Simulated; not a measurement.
# RhCl3 monolayer in a perpendicular field, part 2 of 2

Aim: how the RhCl3 monolayer screens a field along its normal, and what the field does to its bands. A positive field points along +c.

Plane-wave DFT, PBE-D3(BJ), built-in PAW.

So far. Step 2 (Relaxation): The lattice constant a goes from 6.052 to 5.995 Å.

**3. Atoms held, field 0**

A sawtooth potential applies the field, turning back in the middle of the vacuum. With the dipole correction the typed value is the field outside the slab. The induced dipole is small, so the SCF threshold is tight.

The cell differs from the one that the last finished run ended in (c 36.559 → 20.630 Å).

File input.yaml:

```yaml
crystal:
  lattice:
    - [5.994741679, 0.0, 0.0]
    - [-2.9973708395, 5.1915985831, 0.0]
    - [0.0, 0.0, 20.6304883515]
  atoms:
    - { symbol: Cl, position: [0.6495036477, 0.0, 0.4362475501] }
    - { symbol: Cl, position: [0.0, 0.6495036477, 0.4362475501] }
    - { symbol: Cl, position: [0.3504963523, 0.3504963523, 0.4362475501] }
    - { symbol: Rh, position: [0.3333333333, 0.6666666667, 0.5] }
    - { symbol: Rh, position: [0.6666666667, 0.3333333333, 0.5] }
    - { symbol: Cl, position: [0.3504963523, 0.0, 0.5637524499] }
    - { symbol: Cl, position: [0.0, 0.3504963523, 0.5637524499] }
    - { symbol: Cl, position: [0.6495036477, 0.6495036477, 0.5637524499] }
kpoints:
  mp_grid: { grid: [12, 12, 1] }
  band_path:
    path: [[0, 0, 0], [0.5, 0, 0], [0.33333333, 0.33333333, 0], [0, 0, 0]]
    npoints: 16
hamiltonian:
  xc: pbe
  dispersion: d3bj
scf:
  occupations: { method: fermi_dirac, width: 0.02585 }
  convergence: { dr2_threshold: 1.0e-10 }
efield:
  axis: 3
  dipole_correction: true
  ramp_position: 0.97
  ramp_width: 0.06
  amplitude: 0
output:
  dos: { projected: true, e_range: [-6, 5] }
  write_potential: true
  write_density: true
  volumetric_format: npy
  elf: true
```

Run with:

```
$ dft run input.yaml --threads 2 --pin off --max-ram 3072MiB --backend cpu --events-out ev --progress --plain --runs-dir out
```

Numbers of over 12 decimals in the logs are rounded to 6 here.

The program printed:

```text
[...]
Crystal: 8 atoms, lattice volume = 642.068 Å³
Basis set: ecut = 420 eV, 12471 PW (Γ)
Bands: 46, of which v1, the nominal top of the filled ones, is band 38 counted from 1 (37 counted from 0)
Symmetry: 6 space group operations
k-points: 19 of 144 (time reversal used)
[...]
SCF iter   1: F=—  HF=-19289.319565 eV  |F-HF|=—  |Δ(HF+E_count)|=         —  Δρ=1.60e-3  dr2=2.66e-2  ethr=1.77e-3  p=0.000 e·Å  D=3.54e-14 V/Å  ΔV_dip=-0.00 eV  dr2_dipole=2.38e-10  V_vac-E_F(+/−)=5.89/5.89 eV  ⟨swp⟩=12.2  Hψ=4581  notcnv=0
efield: sawtooth ramp at fractional position 0.9700 (set: `efield.ramp_position`, or a place that a band, a saddle search or an elastic batch's reference lends), width 0.0600; the density the first Hamiltonian is built on has a dipole p = 0.000 e·Å; the dipole correction subtracts the counter field D = 3.54e-14 V/Å, which shifts the + side's vacuum level by -0.00 eV against the − side's; the planar-averaged density in the ramp window peaks in size at 8.6e-6 e/Å³
[...]
SCF iter   2: F=—  HF=-19289.320916 eV  |F-HF|=—  |Δ(HF+E_count)|=   1.35e-3  Δρ=1.47e-3  dr2=1.73e-2  ethr=3.50e-5  p=-0.000 e·Å  D=-2.96e-6 V/Å  ΔV_dip=0.00 eV  dr2_dipole=4.33e-11  V_vac-E_F(+/−)=5.75/5.75 eV  ⟨swp⟩=2.5  Hψ=1755  notcnv=0  defer=76
[...]
SCF iter  10: F=-19289.319539 eV  HF=-19289.319539 eV  |F-HF|=1.82e-11  |Δ(HF+E_count)|=  5.49e-10  Δρ=7.99e-8  dr2=8.48e-11  ethr=1.00e-12  p=-0.000 e·Å  D=-3.00e-7 V/Å  ΔV_dip=0.00 eV  dr2_dipole=1.19e-11  V_vac-E_F(+/−)=5.71/5.71 eV  ⟨swp⟩=12.5  Hψ=3389  notcnv=0
SCF 1 converged in 10 iterations: F = -19289.319539 eV  dr2 = 8.48e-11
[...]
NSCF: frozen V_eff on 49 k-points
efield: sawtooth ramp at fractional position 0.9700 (kept from the solve that this one continues, or follows in the run), width 0.0600; the density the first Hamiltonian is built on has a dipole p = -0.000 e·Å; the dipole correction subtracts the counter field D = -3.00e-7 V/Å, which shifts the + side's vacuum level by +0.00 eV against the − side's; the planar-averaged density in the ramp window peaks in size at 7.1e-6 e/Å³
WARN: The output density's exchange-correlation potential varies sharply where the density is thin. Do not read a vacuum level from v_tot or v_xc, or from such a field of the output density. On a cell that repeats whose density bears no net charge and no dipole along the vacuum's axis use v_es (v_loc + v_h of the components); under efield.dipole_correction with no amplitude use v_es + v_field, which holds any externa [...]
SCF converged after 10 iterations
Free energy (F): -19289.319539 eV
[...]
Internal energy: -19289.319539 eV  (E = F + TS)
E sigma→0 (E₀):  -19289.319539 eV
Fermi energy:    -2.449083 eV
Dipole field:    D = 0.000002 V/Å  (p = 0.000008 e·Å, saw-weighted, corrected)
Work function:   Φ+ = 5.7121 eV   Φ− = 5.7121 eV
Levels:          The Fermi level and band energies are counted from a zero that moves with the ramp; work functions are not
[...]
--- Band table (eV; the first three rows and the last of 19) ---
  k-point 0: bands = [... 34 lower, -3.9371, -3.7013, -3.4829, -3.4829, -1.5156, -1.5156, -1.2246, -1.2246, ... 4 higher]
  k-point 1: bands = [... 34 lower, -3.9007, -3.6753, -3.4906, -3.4760, -1.5174, -1.5103, -1.2636, -1.2301, ... 4 higher]
  k-point 2: bands = [... 34 lower, -3.8379, -3.6076, -3.5091, -3.4491, -1.5209, -1.4962, -1.3535, -1.2484, ... 4 higher]
  k-point 18: bands = [... 34 lower, -3.7765, -3.6309, -3.4363, -3.4363, -1.5435, -1.4419, -1.4419, -1.2258, ... 4 higher]
```

Run time: 41 s. Hardware: 2 threads of Intel Xeon Platinum 8488C (Sapphire Rapids), shared host; peak memory 1.3 GiB.

In the SCF lines HF is the Harris–Foulkes energy and dr2 the Hartree energy of the density residual, in eV; the loop may stop once dr2 is under the threshold and the program's other checks hold. Hψ counts applications of the Hamiltonian.

Numbers from this step:

```
gap on the k-mesh                  : 1.729 eV
dipole along the normal            : 8.14e-6 e·Å
gap along the path                 : 1.726 eV
smallest direct gap along the path : 1.740 eV
ionisation energy, upper face      : 6.559 eV
electron affinity, upper face      : 4.833 eV
gap, the smaller of path and mesh  : 1.726 eV
```

Running mean over a fixed 2.7 Å (it still follows the layers) of the planar mean; the ramp of the sawtooth is left out. The electron's electrostatic potential energy less the Fermi level by z:

z (Å), electron's electrostatic potential energy less the Fermi level (eV) and a bar from the least value:
```
      3.0       5.71 ##############################
      3.5       5.71 ##############################
      4.0       5.71 ##############################
      4.5       5.71 ##############################
      5.0       5.71 ##############################
      5.5       5.71 ##############################
      6.0       5.69 ##############################
      6.5       5.61 ##############################
      7.0       5.15 #############################
      7.5       3.51 ########################
      8.0       1.27 ###################
      8.5      -0.72 ##############
      9.0      -3.09 ########
      9.5      -5.20 ###
     10.0      -6.15 
     10.5      -6.24 
     11.0      -5.56 ##
     11.5      -3.72 ######
     12.0      -1.29 ############
     12.5       0.74 ##################
     13.0       2.92 #######################
     13.5       4.85 ############################
     14.0       5.55 ##############################
     14.5       5.68 ##############################
     15.0       5.71 ##############################
     15.5       5.71 ##############################
     16.0       5.71 ##############################
     16.5       5.71 ##############################
     17.0       5.71 ##############################
     17.5       5.71 ##############################
```

The density of states has structure finer than the step of the table below, so its rows give means over 0.2 eV, whole bins alone (the curve runs from -6 to 2.85 eV). Peaks (eV: height): -5.72: 29.0, -5.67: 41.0, -1.45: 34.4, -1.12: 36.9, 0.89: 37.3, 0.97: 52.0, 1.06: 61.9.

Density of states against energy, zero at the Fermi level of the run, which the smearing sets inside the gap; means over each step:

energy (eV), density of states (states/eV a cell) and a bar:
```
     -5.8       16.9 #################
     -5.6       19.6 ####################
     -5.4        9.8 ##########
     -5.2        9.0 #########
     -5.0        9.9 ##########
     -4.8        6.3 ######
     -4.6        4.1 ####
     -4.4        8.4 ########
     -4.2        7.2 #######
     -4.0        4.7 #####
     -3.8        5.6 ######
     -3.6        6.3 ######
     -3.4        9.1 #########
     -3.2        9.3 #########
     -3.0       13.7 ##############
     -2.8       10.0 ##########
     -2.6        9.3 #########
     -2.4        9.4 ##########
     -2.2        0.0 
     -2.0        0.8 #
     -1.8        9.5 ##########
     -1.6        0.2 
     -1.4       16.1 ################
     -1.2        7.6 ########
     -1.0       17.1 #################
     -0.8        2.4 ##
     -0.6        0.0 
     -0.4        0.0 
     -0.2        0.0 
      0.0        0.0 
      0.2        0.0 
      0.4        0.0 
      0.6        0.0 
      0.8        4.4 ####
      1.0       29.7 ##############################
      1.2       10.7 ###########
      1.4        0.0
```

Projected DOS per atom over height of the atomic layer and energy from the Fermi level. Layers: Cl3 Rh2 Cl3 from below.

Values in states/eV, 22 rows by 3 columns, each cell a mean:
```
0.00 0.00 0.00
0.00 0.00 0.00
0.00 0.00 0.00
0.00 0.00 0.00
1.41 4.40 1.41
0.17 0.56 0.17
0.00 0.00 0.00
0.00 0.00 0.00
0.00 0.00 0.00
0.88 4.20 0.88
0.70 3.32 0.70
0.15 1.99 0.15
0.00 0.00 0.00
1.60 0.49 1.60
1.49 0.78 1.49
1.33 0.60 1.33
0.74 0.65 0.74
0.90 0.78 0.90
0.65 0.68 0.65
1.17 0.93 1.17
1.24 1.72 1.24
1.67 2.93 1.67
```
Columns: height of the atomic layer (Å) from 9 to 11.6; rows upwards: energy from the Fermi level (eV) from -5.96 to 2.86.

The electronic bands at the labelled points (eV, zero at the Fermi level of the run, which the smearing sets inside the gap):

```
  point  band 35  band 36  band 37  band 38  band 39  band 40  band 41  band 42
      Γ    -1.49    -1.25    -1.03    -1.03     0.93     0.93     1.22     1.22
halfway    -1.37    -1.11    -1.06    -0.95     0.93     0.96     1.02     1.17
      M    -1.46    -1.13    -0.97    -0.85     0.89     0.97     1.05     1.10
halfway    -1.40    -1.14    -0.99    -0.91     0.90     0.97     1.04     1.16
      K    -1.33    -1.18    -0.99    -0.99     0.91     1.01     1.01     1.22
halfway    -1.34    -1.10    -1.04    -0.95     0.89     0.99     1.02     1.16
      Γ    -1.49    -1.25    -1.03    -1.03     0.93     0.93     1.22     1.22
```

ELF in the ca plane at fractional y = 0.333, with atoms of Cl and Rh within 0.2 Å of it. It is the smooth field of the valence electrons, not physical close to the nuclei.

Ten even steps from '0' (0.00) to '9' (0.90), each cell a mean:
```
00000000000000000000000148857998420000000000
00000000000000000000001127999986310000000000
00000000000000000000013432577753100000000000
00000000000000000000125763233210000000000000
00000000000000000000147887521000000000000000
00000000000000000000147888521000000000000000
00000000000000000012223686310000000000000000
00000000000000002467762254210000000000000000
00000000000000025899998321100000000000000000
00000000000000136998678610000000000000000000
00000000000000136998479720000000000000000000
00000000000000025899899610000000000000000000
00000000000000013688997301455321000000000000
00000000000000000245653115898863100000000000
00000000000000000000100038989986310000000000
00000000000000000000000158857997410000000000
```
Columns run along c (16.0 Å, from fractional 0.08 to 0.86 of the cell), rows up along a (6.0 Å). Atoms in or near the plane, at fractional coordinates: Cl at (0.44, 0.35), Rh at (0.50, 0.67), Cl at (0.56, 0.00).

Electrostatic potential energy in the ca plane at fractional y = 0.333, with atoms of Cl and Rh within 0.2 Å of it. With pseudopotentials it is smooth inside the atoms' cores, unlike the true potential.

Ten even steps from '0' (-49 eV) to '9' (3 eV), each cell a mean:
```
99999999999999999999999996100389999999999999
99999999999999999999999987423699999999999999
99999999999999999999998657778999999999999999
99999999999999999999984002689999999999999999
99999999999999999999961000489999999999999999
99999999999999999999960000489999999999999999
99999999999999999999973001689999999999999999
99999999999999999998887557899999999999999999
99999999999999999984347889999999999999999999
99999999999999999960004899999999999999999999
99999999999999999950004899999999999999999999
99999999999999999972026999999999999999999999
99999999999999999987678999999999999999999999
99999999999999999999999999877899999999999999
99999999999999999999999998312589999999999999
99999999999999999999999996000389999999999999
```
Columns run along c (16.0 Å, from fractional 0.08 to 0.86 of the cell; values clipped at the 3rd and 97th percentile), rows up along a (6.0 Å). Atoms in or near the plane, at fractional coordinates: Cl at (0.44, 0.35), Rh at (0.50, 0.67), Cl at (0.56, 0.00).

Valence density in the ca plane at fractional y = 0.333, with atoms of Cl and Rh within 0.2 Å of it. It is the smooth field of the valence electrons, not physical close to the nuclei.

Ten steps, logarithmic in the rise over the least value, from '0' (0 e/Å³) to '9' (13 e/Å³), each cell a mean:
```
00000000000000000000000124545531000000000000
00000000000000000000011223555420000000000000
00000000000000000000123443333210000000000000
00000000000000000000135776421100000000000000
00000000000000000000147998521000000000000000
00000000000000000000247998521000000000000000
00000000000000000001235787421000000000000000
00000000000000000012333454211000000000000000
00000000000000000134554321110000000000000000
00000000000000000245455311000000000000000000
00000000000000001245355310000000000000000000
00000000000000000245554210000000000000000000
00000000000000000123443111111100000000000000
00000000000000000011221112343210000000000000
00000000000000000000000113555421000000000000
00000000000000000000000124544531000000000000
```
Columns run along c (16.0 Å, from fractional 0.08 to 0.86 of the cell), rows up along a (6.0 Å). Atoms in or near the plane, at fractional coordinates: Cl at (0.44, 0.35), Rh at (0.50, 0.67), Cl at (0.56, 0.00).

The gap is 1.73 eV, with the valence edge 6.56 eV and the conduction edge 4.83 eV under the upper vacuum level.

**4. Single point, field 0.1 V/Å**

input.yaml: that of step 3 with these lines changed.

```diff
@@ -30,5 +30,4 @@
   ramp_width: 0.06
-  amplitude: 0
+  amplitude: 0.1
 output:
-  dos: { projected: true, e_range: [-6, 5] }
   write_potential: true
@@ -36,2 +35 @@
   volumetric_format: npy
-  elf: true
```

The program printed:

```text
[...]
Crystal: 8 atoms, lattice volume = 642.068 Å³
Basis set: ecut = 420 eV, 12471 PW (Γ)
Bands: 46, of which v1, the nominal top of the filled ones, is band 38 counted from 1 (37 counted from 0)
Symmetry: 6 space group operations
k-points: 19 of 144 (time reversal used)
[...]
k-point 0: bands = [... 34 lower, -3.9375, -3.7016, -3.4831, -3.4831, -1.5159, -1.5159, -1.2249, -1.2249, ... 4 higher]
  k-point 1: bands = [... 34 lower, -3.9010, -3.6756, -3.4908, -3.4762, -1.5177, -1.5106, -1.2639, -1.2304, ... 4 higher]
  k-point 2: bands = [... 34 lower, -3.8383, -3.6078, -3.5093, -3.4493, -1.5212, -1.4965, -1.3538, -1.2487, ... 4 higher]
  k-point 18: bands = [... 34 lower, -3.7769, -3.6312, -3.4364, -3.4364, -1.5439, -1.4422, -1.4422, -1.2261, ... 4 higher]
[key lines of the parts left out:]
SCF converged after 12 iterations
Free energy (F): -19289.323089 eV
Fermi energy:    -2.449357 eV
Dipole field:    D = 0.020015 V/Å  (p = 0.071019 e·Å, saw-weighted, corrected)
```

Wall time 37 s (2 threads); peak memory 1.2 GiB; 74 s of CPU time.

The dipole is 0.0710 e·Å, and the gap 1.726 eV.

**5. Single point, field -0.1 V/Å**

input.yaml: that of step 4 with these lines changed.

```diff
@@ -30,3 +30,3 @@
   ramp_width: 0.06
-  amplitude: 0.1
+  amplitude: -0.1
 output:
```

The program printed:

```text
[...]
Crystal: 8 atoms, lattice volume = 642.068 Å³
Basis set: ecut = 420 eV, 12471 PW (Γ)
Bands: 46, of which v1, the nominal top of the filled ones, is band 38 counted from 1 (37 counted from 0)
Symmetry: 6 space group operations
k-points: 19 of 144 (time reversal used)
[...]
k-point 0: bands = [... 34 lower, -3.9375, -3.7016, -3.4831, -3.4831, -1.5159, -1.5159, -1.2249, -1.2249, ... 4 higher]
  k-point 1: bands = [... 34 lower, -3.9010, -3.6756, -3.4908, -3.4762, -1.5177, -1.5106, -1.2639, -1.2304, ... 4 higher]
  k-point 2: bands = [... 34 lower, -3.8383, -3.6078, -3.5093, -3.4493, -1.5212, -1.4965, -1.3538, -1.2487, ... 4 higher]
  k-point 18: bands = [... 34 lower, -3.7769, -3.6312, -3.4364, -3.4364, -1.5439, -1.4422, -1.4422, -1.2261, ... 4 higher]
[key lines of the parts left out:]
SCF converged after 12 iterations
Free energy (F): -19289.323089 eV
Fermi energy:    -2.449357 eV
Dipole field:    D = -0.020015 V/Å  (p = -0.071019 e·Å, saw-weighted, corrected)
```

Run time: 38 s. Hardware: 2 threads; peak memory 1.1 GiB.

The dipole is -0.0710 e·Å, and the gap 1.726 eV.

**6. Response, atoms held**

This step: plane-wave DFT, PBE-D3(BJ), built-in PAW; response to a field along the normal, atoms held.

The dipoles give the slope, and the difference of two potentials shows where the field is screened.

This step gave:

* equivalent conductor thickness p/(ε₀AE): 4.129 Å
* distance between the outer atoms: 2.630 Å

Table of dipole of the cell by applied field:

```
applied field (V/Å)  dipole of the cell (e·Å)
            -0.1000                   -0.0710
             0.0000                    8.1e-6
             0.1000                    0.0710
```

Local field over the applied field, running mean. From the potentials at -0.1 and 0.1 V/Å; running mean over 2.5 Å. Local field over applied field against z:

z (Å), local field over applied field and a bar:
```
      4.5      1.000 ##############################
      5.0      0.998 ##############################
      5.5      0.995 ##############################
      6.0      0.983 #############################
      6.5      0.950 ############################
      7.0      0.870 ##########################
      7.5      0.734 #####################
      8.0      0.564 ################
      8.5      0.390 ##########
      9.0      0.247 #####
      9.5      0.152 ##
     10.0      0.105 
     10.5      0.099 
     11.0      0.136 #
     11.5      0.217 ####
     12.0      0.349 ########
     12.5      0.518 ##############
     13.0      0.692 ####################
     13.5      0.840 #########################
     14.0      0.935 ############################
     14.5      0.977 #############################
     15.0      0.993 ##############################
     15.5      0.998 ##############################
     16.0      0.999 ##############################
     16.5      1.000 ##############################
```

Electrons, planar mean, per unit field. The induced electron density by z:

```
z (Å)  induced electron density (e/Å³ per V/Å)
  4.5                                   1.6e-6
  5.0                                   5.8e-6
  5.5                                   2.1e-5
  6.0                                   7.0e-5
  6.5                                   2.3e-4
  7.0                                   6.7e-4
  7.5                                  0.00178
  8.0                                  0.00338
  8.5                                  0.00265
  9.0                                  0.00148
  9.5                                  -1.6e-4
 10.0                                  -4.5e-4
 10.5                                   3.4e-5
 11.0                                   6.5e-4
 11.5                                 -0.00112
 12.0                                 -0.00220
 12.5                                 -0.00355
 13.0                                 -0.00221
 13.5                                  -8.8e-4
 14.0                                  -3.0e-4
 14.5                                  -9.6e-5
 15.0                                  -2.9e-5
 15.5                                  -8.1e-6
 16.0                                  -2.3e-6
 16.5                                  -6.3e-7
```

The smaller of the gaps on the path and on the k-mesh, counted as 0 under 0.03 eV. The gap stays at 1.73 eV for applied field from -0.1 to 0.1 V/Å.

By hand: between -0.1 and 0.1 V/Å the dipole changes by 0.1420 e·Å, a slope of 0.7102 e·Å²/V. A perfect conductor of thickness t has p = ε₀AEt, so t = 180.95 × 0.7102 / 31.122 = 4.13 Å (e/ε₀ = 180.95 V·Å, A in Å²).

The induced dipole is that of a conductor 4.13 Å thick.

**7. What came out**

```
gap without field                          : 1.73 eV
ionisation energy, upper face              : 6.56 eV
electron affinity, upper face              : 4.83 eV
equivalent conductor thickness, atoms held : 4.13 Å
```

**Reading.** The induced dipole equals that of a perfect conductor 4.13 Å thick, while the outer atoms lie 2.63 Å apart; an out-of-plane ε follows only once a thickness t is chosen, by 1 − 1/ε = 4.13 Å / t. The gap stays within 0.01 eV of 1.73 eV over the fields run, up to 0.1 V/Å in size. Semilocal functionals give gaps that are too small, and excitons are not included. Spin-orbit coupling is left out, which matters for the bands of elements this heavy.

[Logs are printed without paths, hosts, clocks, repeated set-up lines and the standing remarks that a program may print on its own settings, such as how far it seeks lower states.]

[Hosts, paths, dates, database ids (printed as entryN), source tags and the programs' standing remarks are cut or masked in the printed files.]

[Maps of the electrostatic potential energy from the program leave out the sawtooth potential of an applied field or a dipole correction, so their vacuum need not be flat; planar profiles and work functions include it.]
